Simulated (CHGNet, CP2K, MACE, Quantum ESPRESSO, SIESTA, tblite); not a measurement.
# Counterpoise by hand: beta-cristobalite SiO2 on Si(001), 2 planes of Si in the oxide (64 atoms), CP2K double zeta, PBE+D3(BJ)

The cell holds 64 atoms (36 Si, 12 O and 16 H). Recipe: Eight planes of Si(001) in a cell of 7.73 Å, with 2 Si planes of ideal beta-cristobalite stretched to that cell (and shortened by 10 % along the normal); half of the surface Si bond to the oxide by two O, the other half take two H; H on the bottom face and on the outer O; displaced by a Gaussian of 0.06 Å, 15 Å of vacuum, lowest layers held. Relaxed with the MACE-MP-0b2 potential. The H of the bottom face were then freed and relaxed too. Lattice constants are starting values near those of PBE.

Calculated with CP2K 2026.2: PBE+D3(BJ); DZVP-MOLOPT-SR, GTH-PBE potentials, 600 Ry; k-points Γ. All runs use one cell and frozen positions; the face is 59.82 Å².

```
                                              run  free energy (eV)
                                       whole cell         -9357.131
                                 lower part alone         -3605.893
                                 upper part alone         -5733.894
lower part, with the upper part's basis functions         -3605.960
upper part, with the lower part's basis functions         -5734.051
```

**Question.** Find the interaction energy per area with and without counterpoise, and the basis set superposition error of each part.

**Working.**

Uncorrected: -9357.131 − (-3605.893) − (-5733.894) = -17.344 eV, or -289.9 meV/Å².

The added functions change the lower part by -3605.960 − (-3605.893) = -0.067 eV and the upper part by -5734.051 − (-5733.894) = -0.157 eV, both downwards, as a larger basis should.

Counterpoise: -9357.131 − (-3605.960) − (-5734.051) = -17.120 eV, or -286.2 meV/Å².

A plane-wave run of the same three cells (Quantum ESPRESSO, PBE+D3(BJ); plane waves, SSSP efficiency, 60/480 Ry; k-points Γ), whose basis doesn't follow the atoms, gives -17.721 eV, or -296.2 meV/Å². The uncorrected value lies 6.3 meV/Å² from it and the corrected one 10.0, on the same side.

Limits: the two programs also differ in potentials, and the geometry isn't a DFT minimum.

Measured cost of this study's runs, whether or not they are used above, on shared hosts:

| program | run | level | formula | atoms | k-mesh | basis | hardware | runs | wall time |
| --- | --- | --- | --- | --- | --- | --- | --- | --- | --- |
| Quantum ESPRESSO's pw.x | SCF | PBE+D3(BJ) | Si9H4O3; Si8H3; SiHO3 | 20 to 64 | 1×1×1 | – | 4 MPI ranks of Arm Neoverse V2 | 7 | 2.4 to 5.1 min each |

[Logs are printed without paths, hosts, clocks, repeated set-up lines and the standing remarks that a program may print on its own settings, such as how far it seeks lower states.]

[Hosts, paths, dates, database ids (printed as entryN), source tags and the programs' standing remarks are cut or masked in the printed files.]

[This study's Quantum ESPRESSO runs used version 7.5.]
